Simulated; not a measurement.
# PtSeS monolayer, Janus: optical mode 1 E to A'' single part against strain, fitted and tested on a withheld row

System: PtSeS monolayer, Janus, 1 Pt, 1 S and 1 Se in the cell. From the study “PtSeS monolayer, Janus: modes against uniaxial strain along a, the zigzag direction, with the width clamped”.

Method: DFT PBEsol, scalar-relativistic, plane waves, PAW; PAW set soft_1. Settings shared by all rows: cutoff 420 eV. The width is clamped, so the contraction across the strain that a free sheet shows is left out. These are harmonic frequencies at zero temperature: anharmonic shifts, linewidths and thermal expansion are left out. Spin-orbit coupling is left out, which can matter for the heavy elements here. The starting cell was built on a prototype and not taken from a measurement. The PAW files were made for PBE; the program adapts parts of them to the functional of the run, but their partial waves stay those of PBE, an approximation that was not tested in this session. Only the zone centre was solved, so an instability at another wavevector cannot show here.

Optical modes are counted from below at rest and tracked from member to member by their patterns, and modes that stay within 0.3 cm⁻¹ of each other stand once; the cell is clamped and the atoms are relaxed.

Computed values, one withheld:

| strain (%) | optical mode 1 E to A'' single part (cm⁻¹) |
| --- | --- |
| -3 | 210.83 |
| -2 | 210.50 |
| -1 | 209.84 |
| 0 | 208.86 |
| 1 | 207.54 |
| 2 | 205.91 |
| 3 | 203.97 |
| 4 | ? |
| 5 | 199.24 |

**Question.** Fit the rows given and predict the optical mode 1 E to A'' single part at strain = 4 %.

**Law.** A mode that keeps its pattern shifts smoothly with strain, linearly at first; a cubic holds the slope and its change. In symbols, ω = c0 + c1 x + c2 x² + c3 x³, x in %, with optical mode 1 E to A'' single part in cm⁻¹.

**Fit.** Least squares on 8 rows gives c0 = 208.852, c1 = -1.1556, c2 = -0.16123 and c3 = 0.0015577.

| strain (%) | computed | fit | computed − fit |
| --- | --- | --- | --- |
| -3 | 210.83 | 210.826 | 0.004 |
| -2 | 210.50 | 210.506 | -0.006 |
| -1 | 209.84 | 209.845 | -0.005 |
| 0 | 208.86 | 208.852 | 0.008 |
| 1 | 207.54 | 207.537 | 0.003 |
| 2 | 205.91 | 205.908 | 0.002 |
| 3 | 203.97 | 203.976 | -0.006 |
| 5 | 199.24 | 199.238 | 0.002 |

At zero strain the mode shifts by -1.16 cm⁻¹, or -0.553 %, for each percent of strain.

**Prediction.** At strain = 4 % the law predicts 201.750 cm⁻¹. The computed value is 201.75 cm⁻¹, within one unit of its last digit of the prediction. The row lies between fitted rows, so this is an interpolation. The miss is of the size of the rounding of the printed values.

Measured cost of this study's runs, whether or not they are used above (PBEsol, PtSeS, 3 atoms, cutoff 420 eV), all on 4 threads of Arm Neoverse V2, shared host:

| run | k-mesh | runs | wall time |
| --- | --- | --- | --- |
| cell relaxation | 6×6×1 | 1 | 11 s |
| cell relaxation | 9×9×1 | 2 | 9.7 to 12 s each |
| DFPT phonons | 9×9×1 | 9 | 49 to 76 s each |
| relaxation of atoms | 9×9×1 | 8 | 22 to 29 s each |

[Hosts, paths, dates, database ids (printed as entryN), source tags and the programs' standing remarks are cut or masked in the printed files.]
